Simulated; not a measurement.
## Lattice dynamics of Ti2NO2 monolayer

Task: relax Ti2NO2 monolayer, then find its harmonic phonons.

Main program and level: unnamed code; DFT PBEsol, scalar-relativistic, plane waves, PAW.

Report form: the programs' logs are mostly left out.

### 1. Starting point

The cell holds 5 atoms: 1 N, 2 Ti and 2 O. Its edges and angles: a = 3.040 Å, b = 3.040 Å, c = 20.000 Å, α = 90.0°, β = 90.0°, γ = 120.0°. Vacuum lies along c.

### 2. Coarse relaxation

A rough relaxation comes first, because large forces or stress need no tight tolerances yet.

The program solves this slab on a cell height of its own, 32.6 Å, in place of the one typed.

input.yaml reads:

```yaml
crystal:
  lattice:
    - [3.04, 0.0, 0.0]
    - [-1.52, 2.63272, 0.0]
    - [0.0, 0.0, 20.0]
  atoms:
    - { symbol: "N", position: [0.0, 0.0, 0.5] }
    - { symbol: Ti, position: [0.333333, 0.666667, 0.56] }
    - { symbol: Ti, position: [0.666667, 0.333333, 0.44] }
    - { symbol: O, position: [0.666667, 0.333333, 0.61] }
    - { symbol: O, position: [0.333333, 0.666667, 0.39] }
  periodic: [true, true, false]
kpoints:
  mp_grid: { grid: [9, 9, 1] }
hamiltonian:
  xc: pbesol
scf:
  occupations: { method: gaussian, width: 0.1 }
output:
  forces: true
  stress: true
  eigenvalues: true
relax:
  adjacent_minimum: "off"
  f_tol: 0.05
  max_steps: 80
  cell: { stress_2d_tol: 0.02 }
```

Command:

```bash
dft run input.yaml --threads 8 --pin off --max-ram 14336MiB --backend cpu --events-out ev --progress --plain --runs-dir out
```

It took 9.8 s on 8 threads of Arm Neoverse V2, shared host; peak memory 0.76 GiB.

This run has no spin polarisation although its electron count is odd.

Relaxation path:

```csv
step,energy less that of the first step (eV),largest force component (eV/Å),volume (Å³)
1,0.0000,1.8976,260.91
2,-0.2201,0.6783,246.91
3,-0.2633,0.0712,248.35
4,-0.2637,0.0255,248.42
5,-0.2639,0.0003,248.24
6,-0.2639,0.0004,248.22
7*,-0.2562,0.0009,248.22
8,-0.2565,0.0012,247.88
9*,-0.2563,0.0011,247.88
```

Relaxation steps marked * repeat the geometry before them on a plane-wave basis chosen anew for their cell, so energy and pressure can jump there.

Forces are held to the 12 operations that the run works with; a distortion that breaks them can't arise in this run.

| cell as run | before | after | change |
| --- | --- | --- | --- |
| a (Å) | 3.040 | 2.963 | -2.5 % |
| b (Å) | 3.040 | 2.963 | -2.5 % |

The atoms that moved most (Å, along periodic axes as changes of fractional coordinates times the final cell, across vacuum about the mean position):

| atom | dx | dy | dz | length |
| --- | --- | --- | --- | --- |
| Ti2 | 0.000 | 0.000 | 0.053 | 0.053 |
| Ti3 | 0.000 | 0.000 | -0.053 | 0.053 |

Final coordinates:

```xyz
5
Lattice="2.9631 0.0000 0.0000 -1.4816 2.5661 0.0000 0.0000 0.0000 32.6000" Properties=species:S:1:pos:R:3
N     0.0000    0.0000   10.0000
Ti    0.0000    1.7108   11.2526
Ti    1.4816    0.8554    8.7474
O     1.4816    0.8554   12.1974
O     0.0000    1.7108    7.8026
```

Numbers from this step:

```yaml
gap_on_the_k_mesh: 0 eV
area_per_atom: 1.521 Å²
```

The relaxation ends with a largest force component of 0.0011 eV/Å.

### 3. Relaxation

The cell and atoms are relaxed, since residual forces and stress would shift the frequencies.

input.yaml reads:

```yaml
crystal:
  lattice:
    - [2.9631256318, 0.0, 0.0]
    - [-1.4815628159, 2.5661420717, 0.0]
    - [0.0, 0.0, 32.6]
  atoms:
    - { symbol: "N", position: [0.0, 0.0, 0.3067484663] }
    - { symbol: Ti, position: [0.3333333333, 0.6666666667, 0.3451709831] }
    - { symbol: Ti, position: [0.6666666667, 0.3333333333, 0.2683259494] }
    - { symbol: O, position: [0.6666666667, 0.3333333333, 0.3741542492] }
    - { symbol: O, position: [0.3333333333, 0.6666666667, 0.2393426833] }
  periodic: [true, true, false]
kpoints:
  mp_grid: { grid: [15, 15, 1] }
hamiltonian:
  xc: pbesol
scf:
  occupations: { method: gaussian, width: 0.1 }
output:
  forces: true
  stress: true
  eigenvalues: true
relax:
  adjacent_minimum: "off"
  f_tol: 0.005
  max_steps: 80
  cell: { stress_2d_tol: 0.02 }
```

The job ended after 9.6 s (8 threads; peak memory 0.84 GiB; 69 s of CPU time).

Little changed from the start: no atom moved by 0.005 Å and no cell edge by 0.1 %.

Numbers from this step:

| Item | Value |
| --- | --- |
| area per atom | 1.522 Å² |

### 4. Tight relaxation

Phonons need a cell at rest on their own settings, so the relaxation is repeated with tight tolerances on forces and stress, using the mesh and the filling of the phonon run that follows.

input.yaml reads:

```yaml
crystal:
  lattice:
    - [2.9642814843, 0.0, 0.0]
    - [-1.4821407421, 2.5671430694, 0.0]
    - [0.0, 0.0, 32.6]
  atoms:
    - { symbol: "N", position: [0.0, 0.0, 0.3067484663] }
    - { symbol: Ti, position: [0.3333333333, 0.6666666667, 0.3451763039] }
    - { symbol: Ti, position: [0.6666666667, 0.3333333333, 0.2683206287] }
    - { symbol: O, position: [0.6666666667, 0.3333333333, 0.374092164] }
    - { symbol: O, position: [0.3333333333, 0.6666666667, 0.2394047686] }
  periodic: [true, true, false]
kpoints:
  mp_grid: { grid: [18, 18, 1] }
hamiltonian:
  xc: pbesol
scf:
  occupations: { method: methfessel_paxton, width: 0.15 }
output:
  forces: true
  stress: true
  eigenvalues: true
  write_density: true
  write_potential: true
  elf: true
  volumetric_format: npy
relax:
  adjacent_minimum: "off"
  f_tol: 0.001
  max_steps: 60
  cell: { stress_2d_tol: 0.002 }
```

Run time: 24 s. Hardware: 8 threads; peak memory 0.86 GiB.

Little changed from the start: no atom moved by 0.005 Å and no cell edge by 0.1 %.

Numbers from this step:

```
area per atom : 1.521 Å²
```

Valence density in the ac plane at fractional y = 0.333, with atoms of Ti and O within 0.2 Å of it. It is the smooth field of the valence electrons, not physical close to the nuclei.

Ten steps, logarithmic in the rise over the least value, from '_' (0.00 × 1e0 e/Å³) to '@' (7.31 × 1e0 e/Å³), each cell a mean:
```
______________________________
______________________________
______________________________
______________________________
______________________________
______________________________
______________________________
______________________________
______________________________
______________________________
______________________________
______________________________
______________________________
______________________________
::........::--++**##%%##**++--
--========--==++**######**++==
--========----------==--------
------------++##@@@@@@@@@@##++
::--------::::::::------::::::
______________________________
______________________________
______________________________
______________________________
______________________________
```
Columns run along a (3.0 Å), rows up along c (32.6 Å). Atoms in or near the plane, at fractional coordinates: Ti at (0.67, 0.27), O at (0.67, 0.37).

ELF in the ac plane at fractional y = 0.333, with atoms of Ti and O within 0.2 Å of it. It is the smooth field of the valence electrons, not physical close to the nuclei.

Ten even steps from '_' (0.00) to '@' (0.73), each cell a mean:
```
______________________________
______________________________
______________________________
______________________________
______________________________
______________________________
______________________________
______________________________
______________________________
______________________________
______________________________
______________________________
______________________________
________________..........____
++..____..++%%@@@@@@%%@@@@@@%%
::..::::..::==**####**####**==
++########++==::::::::::::::==
..--====--..--**##++==++##**--
++##%%%%##++--..............--
______________________________
______________________________
______________________________
______________________________
______________________________
```
Columns run along a (3.0 Å), rows up along c (32.6 Å). Atoms in or near the plane, at fractional coordinates: Ti at (0.67, 0.27), O at (0.67, 0.37).

Electrostatic potential energy in the ac plane at fractional y = 0.333, with atoms of Ti and O within 0.2 Å of it. With pseudopotentials it is smooth inside the atoms' cores, unlike the true potential.

Ten even steps from '0' (-31 eV) to '9' (0 eV), each cell a mean:
```
999999999999999
999999999999999
999999999999999
999999999999999
999999999999999
999999999999999
999999999999999
999999999999999
999999999999999
999999999999999
999999999999999
999999999999999
999999999999999
999999999999999
999999865444568
543345654444456
776677766666667
577775200000002
889998887666788
999999999999999
999999999999999
999999999999999
999999999999999
999999999999999
```
Columns run along a (3.0 Å; values clipped at the 3rd and 97th percentile), rows up along c (32.6 Å). Atoms in or near the plane, at fractional coordinates: Ti at (0.67, 0.27), O at (0.67, 0.37).

The largest force component left is 0.013 meV/Å, within the tolerances set.

### 5. Zone-centre response

The zone centre comes first: it holds the modes that light can see, as far as symmetry allows. No field response is asked, since the mesh shows no gap.

input.yaml reads:

```yaml
crystal:
  lattice:
    - [2.9632054967, 0.0, 0.0]
    - [-1.4816027483, 2.5662112368, 0.0]
    - [0.0, 0.0, 32.6]
  atoms:
    - { symbol: "N", position: [0.0, 0.0, 0.3067484663] }
    - { symbol: Ti, position: [0.3333333333, 0.6666666667, 0.3451694376] }
    - { symbol: Ti, position: [0.6666666667, 0.3333333333, 0.268327495] }
    - { symbol: O, position: [0.6666666667, 0.3333333333, 0.3741379491] }
    - { symbol: O, position: [0.3333333333, 0.6666666667, 0.2393589835] }
  periodic: [true, true, false]
kpoints:
  mp_grid: { grid: [18, 18, 1] }
hamiltonian:
  xc: pbesol
scf:
  occupations: { method: methfessel_paxton, width: 0.15 }
output:
  eigenvalues: true
phonons:
  method: dfpt
```

It took 2.1 min on 8 threads; peak memory 2.3 GiB.

This run has no spin polarisation, although Ti can carry a moment.

This step gave:

```yaml
sum_rule_residual_before_enforcement: 5.50e-5 eV/Å²
point_group: -3m
highest_optical_mode_at_the_zone_centre_no_lo_to_term: 667.3 cm⁻¹
lowest_optical_zone_centre_mode: -114.2 cm⁻¹
```

Patterns of degenerate modes are one choice out of their space. Modes at Γ, with each element's share of the kinetic energy (negative means imaginary):

```csv
mode,frequency (cm⁻¹),symmetry,N %,Ti %,O %
1,-114.2,Eg,0,93,7
2,-114.2,Eg,0,93,7
3,0.0,acoustic,10,68,23
4,0.0,acoustic,10,68,23
5,0.0,acoustic,10,68,23
6,242.9,Eg,0,7,93
7,242.9,Eg,0,7,93
8,296.2,A1g,0,67,33
9,354.9,Eu,7,31,62
10,354.9,Eu,7,31,62
11,502.8,Eu,83,1,16
12,502.8,Eu,83,1,16
13,596.2,A2u,21,10,70
14,606.8,A1g,0,33,67
15,667.3,A2u,70,23,8
```

Displacements in mode 2 (-114.2 cm⁻¹), the largest set to 1:
```
N1   0.00  0.00  0.00
Ti2 -0.01 -1.00  0.00
Ti3  0.01  1.00  0.00
O4   0.00  0.47  0.00
O5   0.00 -0.47  0.00
```

Displacements in mode 8 (296.2 cm⁻¹), the largest set to 1:
```
N1   0.00  0.00  0.00
Ti2  0.00  0.00 -0.82
Ti3  0.00  0.00  0.82
O4   0.00  0.00 -1.00
O5   0.00  0.00  1.00
```

Before it was imposed, the acoustic sum rule was missed by 5.5e-5 eV/Å². Small misses are needed for a sound result but don't prove that mesh and cutoff are converged. The lowest optical mode is imaginary, 114.2i cm⁻¹, so the energy falls along it.

### 6. Phonons on a q mesh

Stability and thermal properties need the whole zone. Linear response on a 4×4×1 q mesh gives force constants as far as a supercell of that size would.

Changes to input.yaml since step 5:

```diff
@@ -13,3 +13,3 @@
 kpoints:
-  mp_grid: { grid: [18, 18, 1] }
+  mp_grid: { grid: [20, 20, 1] }
 hamiltonian:
@@ -22 +22,10 @@
   method: dfpt
+  qmesh: [4, 4, 1]
+  temperatures: { t_max: 1000, t_step: 50 }
+  qpath:
+    path:
+      - [0.0, 0.0, 0.0]
+      - [0.5, 0.0, 0.0]
+      - [0.33333333, 0.33333333, 0.0]
+      - [0.0, 0.0, 0.0]
+    npoints: 10
```

It took 14 min on 8 threads; peak memory 5.3 GiB; 1.8 h of CPU time.

This step gave:

| Quantity | Value |
| --- | --- |
| sum-rule residual before enforcement | 2.52e-5 eV/Å² |
| lowest frequency on the path | -274.0 cm⁻¹ |
| highest frequency on the path or at a solved wavevector | 666.8 cm⁻¹ |
| highest optical mode at the zone centre (no LO-TO term) | 666.8 cm⁻¹ |
| lowest optical zone-centre mode | -127.7 cm⁻¹ |
| lowest mode on the q mesh (acoustic modes at Γ apart) | -247.9 cm⁻¹ |

Frequencies (cm⁻¹) solved at each irreducible wavevector; negative means imaginary. Frequencies by wavevector, by row:

```
q in reciprocal lattice units  star  mode 1  mode 2  mode 3  mode 4  mode 13  mode 14  mode 15
                        0 0 0     1  -127.7  -127.7       0       0    596.2    607.4    666.8
                     0 0.25 0     6  -247.9  -124.3   122.2   161.6    558.7    559.8      628
                     0 -0.5 0     3    50.2   193.5   195.9   228.8    533.6    551.3    632.7
                  0.25 0.25 0     6  -222.7    68.3   219.5   222.3    540.2      548    611.1
```

Interpolated from a 4×4×1 q mesh. The phonon branches at the labelled points (cm⁻¹):

| point | branch 1 | branch 2 | branch 3 | branch 4 | branch 12 | branch 13 | branch 14 | branch 15 |
| --- | --- | --- | --- | --- | --- | --- | --- | --- |
| Γ | -128 | -128 | 0 | 0 | 503 | 596 | 607 | 667 |
| halfway | -248 | -124 | 122 | 162 | 478 | 559 | 560 | 628 |
| M | 50 | 194 | 196 | 229 | 524 | 534 | 551 | 633 |
| halfway | -149 | 165 | 191 | 219 | 530 | 536 | 552 | 619 |
| K | -94 | 104 | 104 | 249 | 521 | 542 | 542 | 606 |
| halfway | -274 | 95 | 121 | 142 | 496 | 550 | 557 | 623 |
| Γ | -128 | -128 | 0 | 0 | 503 | 596 | 607 | 667 |

Tetrahedra on a 24×24×1 mesh, mean over bins of 10 cm-1. Interpolated from a 4×4×1 q mesh. Phonon density of states against wavenumber; read off at these points:

| wavenumber (cm⁻¹) | phonon density of states (1/cm⁻¹/cell) |
| --- | --- |
| -275 | 0.00272 |
| -245 | 0.00817 |
| -215 | 0.00438 |
| -175 | 0.00529 |
| -145 | 0.00782 |
| -115 | 0.00452 |
| -85 | 0.00326 |
| -45 | 0.00141 |
| -15 | 0.00125 |
| 15 | 0.00204 |
| 45 | 0.00437 |
| 85 | 0.0121 |
| 115 | 0.0180 |
| 145 | 0.0127 |
| 175 | 0.0134 |
| 215 | 0.0281 |
| 245 | 0.0237 |
| 275 | 0.0238 |
| 305 | 0.0251 |
| 345 | 0.0192 |
| 375 | 0.0317 |
| 395 | 0.0497 |
| 405 | 0.0359 |
| 435 | 0.0140 |
| 475 | 0.0333 |
| 485 | 0.0463 |
| 505 | 0.0118 |
| 535 | 0.0635 |
| 555 | 0.0532 |
| 565 | 0.0142 |
| 605 | 0.0115 |
| 625 | 0.0433 |
| 635 | 0.0122 |
| 665 | 0.00185 |

The partial phonon density of states has structure finer than the step of the table below, so its rows give means over 25 cm⁻¹, whole bins alone (the curve runs from -285 to 697 cm⁻¹). Peaks (cm⁻¹: height): N 480.7: 0.0312, 548.6: 0.0192, 622.7: 0.0303; O 400.4: 0.0364, 536.2: 0.0285; Ti -136.8: 0.00761, -93.6: 0.00741, 97.8: 0.0158, 134.9: 0.0190, 221.3: 0.0272, 295.4: 0.0154, 530.1: 0.0137.

Phonopy on the run's constants, 21x21x1 mesh, Gaussian sigma 7.0 cm-1. Interpolated from a 4×4×1 q mesh. The partial phonon density of states by wavenumber; means over each step; values in 1/cm⁻¹/cell:

| wavenumber (cm⁻¹) | N | O | Ti |
| --- | --- | --- | --- |
| -250 | 2.1e-4 | 0.00131 | 0.00539 |
| -225 | 1.3e-4 | 8.8e-4 | 0.00420 |
| -200 | 6.9e-5 | 5.3e-4 | 0.00314 |
| -175 | 7.2e-5 | 9.3e-4 | 0.00575 |
| -150 | 2.7e-5 | 0.00101 | 0.00652 |
| -125 | 2.8e-5 | 7.5e-4 | 0.00518 |
| -100 | 3.3e-5 | 7.0e-4 | 0.00506 |
| -75 | 1.3e-5 | 3.2e-4 | 0.00194 |
| -50 | 1.9e-5 | 1.9e-4 | 9.5e-4 |
| -25 | 2.9e-6 | 7.1e-5 | 0.00146 |
| 0 | 2.9e-5 | 6.8e-5 | 2.5e-4 |
| 25 | 1.3e-4 | 3.0e-4 | 9.7e-4 |
| 50 | 2.8e-4 | 7.0e-4 | 0.00376 |
| 75 | 4.1e-4 | 0.00115 | 0.00831 |
| 100 | 5.8e-4 | 0.00136 | 0.0138 |
| 125 | 6.1e-4 | 0.00129 | 0.0159 |
| 150 | 3.2e-4 | 8.7e-4 | 0.0131 |
| 175 | 2.1e-4 | 7.8e-4 | 0.0127 |
| 200 | 3.3e-4 | 0.00137 | 0.0192 |
| 225 | 6.3e-4 | 0.00436 | 0.0215 |
| 250 | 4.1e-4 | 0.00904 | 0.0121 |
| 275 | 3.9e-4 | 0.0106 | 0.0127 |
| 300 | 5.0e-4 | 0.0135 | 0.0140 |
| 325 | 4.3e-4 | 0.0130 | 0.00781 |
| 350 | 8.1e-4 | 0.0160 | 0.00510 |
| 375 | 0.00199 | 0.0266 | 0.00391 |
| 400 | 0.00295 | 0.0341 | 0.00313 |
| 425 | 0.00133 | 0.0215 | 0.00117 |
| 450 | 0.00416 | 0.0105 | 6.2e-4 |
| 475 | 0.0255 | 0.00546 | 0.00126 |
| 500 | 0.0158 | 0.00365 | 0.00160 |
| 525 | 0.00974 | 0.0185 | 0.00919 |
| 550 | 0.0146 | 0.0225 | 0.00908 |
| 575 | 0.00170 | 0.00832 | 0.00315 |
| 600 | 0.00707 | 0.00418 | 0.00163 |
| 625 | 0.0231 | 0.00248 | 9.6e-4 |
| 650 | 0.00489 | 3.3e-4 | 6.5e-4 |
| 675 | 5.5e-4 | 4.2e-5 | 1.5e-4 |

Symmetry leaves 4 wavevectors to solve. The lowest mode among them, the acoustic zeros apart, lies at q = (0, 0.25, 0) and is imaginary, 247.9i cm⁻¹, so the energy falls along it. Between them the interpolated path dips to 274i cm⁻¹.

### 7. Isotope substitution, element N, natural mass 14.007 amu

An isotope changes the mass and not the force constants, so no new electronic calculation is needed; the shifts show which modes move this element.

(Continued in part 2 of 2.)

[Logs are printed without paths, hosts, clocks, repeated set-up lines and the standing remarks that a program may print on its own settings, such as how far it seeks lower states.]

[Hosts, paths, dates, database ids (printed as entryN), source tags and the programs' standing remarks are cut or masked in the printed files.]
